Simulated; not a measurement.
The crystal is AlGaP2 (zincblende [001] superlattice).

The cell holds 12 atoms: 3 Ga, 6 P and 3 Al. Cell: a = 3.830 Å, b = 3.830 Å, c = 16.219 Å, α = 90.0°, β = 90.0°, γ = 90.0°. It derives from GaP. Regions: GaP, 6 atoms (3 Ga and 3 P); AlP, 6 atoms (3 Al and 3 P). The structure's axis is c.

```xyz
12
Lattice="3.8304 0.0000 0.0000 0.0000 3.8304 0.0000 0.0000 0.0000 16.2186" Properties=species:S:1:pos:R:3 pbc="T T T"
Ga    0.0000    0.0000    0.6963
P     1.9152    0.0000    2.0380
Ga    1.9152    1.9152    3.3786
P     0.0000    1.9152    4.7191
Ga    0.0000    0.0000    6.0608
P     1.9152    0.0000    7.4074
Al    1.9152    1.9152    8.7643
P     0.0000    1.9152   10.1255
Al    0.0000    0.0000   11.4879
P     1.9152    0.0000   12.8502
Al    1.9152    1.9152   14.2115
P     0.0000    1.9152   15.5683
```

The structure was relaxed with LDA. The runs that relaxed it are not among those shown. PAW set soft_2, made with PBE.

Gaps computed with an electronic-structure code without a self-energy: LDA 1.32 eV.

Q: What gap should G0W0 on LDA give (4×4×2 mesh, 710 empty bands, screening to 120 eV, default PAW files)?

About 2.01 eV: on its mesh the run moves the gap from 1.31 eV by +0.70 eV. A band edge moves to another state on the way. Bands and cutoff are finite, so the gap is not at the basis limit. The miss can reach some tenths of an eV and take either sign; the mesh is an error of its own. The 4×4×2 mesh is coarse for this cell (its supercell is 15 Å along the shortest edge). The RPA ε∞ on it, from the LDA start, is 9.14 and 11.56; such meshes misread the long-range screening, most where the gap is narrow. The many-body steps are scalar-relativistic: spin-orbit coupling is not in them.

Measured cost of the runs behind these results (LDA, AlGaP2, 12 atoms, cutoff 420 eV), all on 1 × NVIDIA H100 80GB HBM3 (shared by up to 6 runs) with 3 threads of AMD EPYC 7R13 (Zen 3), shared host:

| run | k-mesh | empty bands | screening cutoff | frequencies | wall time |
| --- | --- | --- | --- | --- | --- |
| SCF and bands | 6×6×2 | – | – | – | 8.3 s |
| G0W0 | 4×4×2 | 710 | 120 eV | contour deformation | 56 s |

[Paths, hosts, dates, memory and timing lines, banners, echoed tables and standing remarks are left out of the program output.]

[Logs are printed without paths, hosts, clocks, repeated set-up lines and the standing remarks that a program may print on its own settings, such as how far it seeks lower states.]

[Runs of the session that timed out or met a known fault of the program may be left out.]

[Cells called generated may have been cut or substituted from an entry of the Crystallography Open Database or the Materials Project.]

[Hosts, paths, dates, database ids (printed as entryN), source tags and the programs' standing remarks are cut or masked in the printed files.]
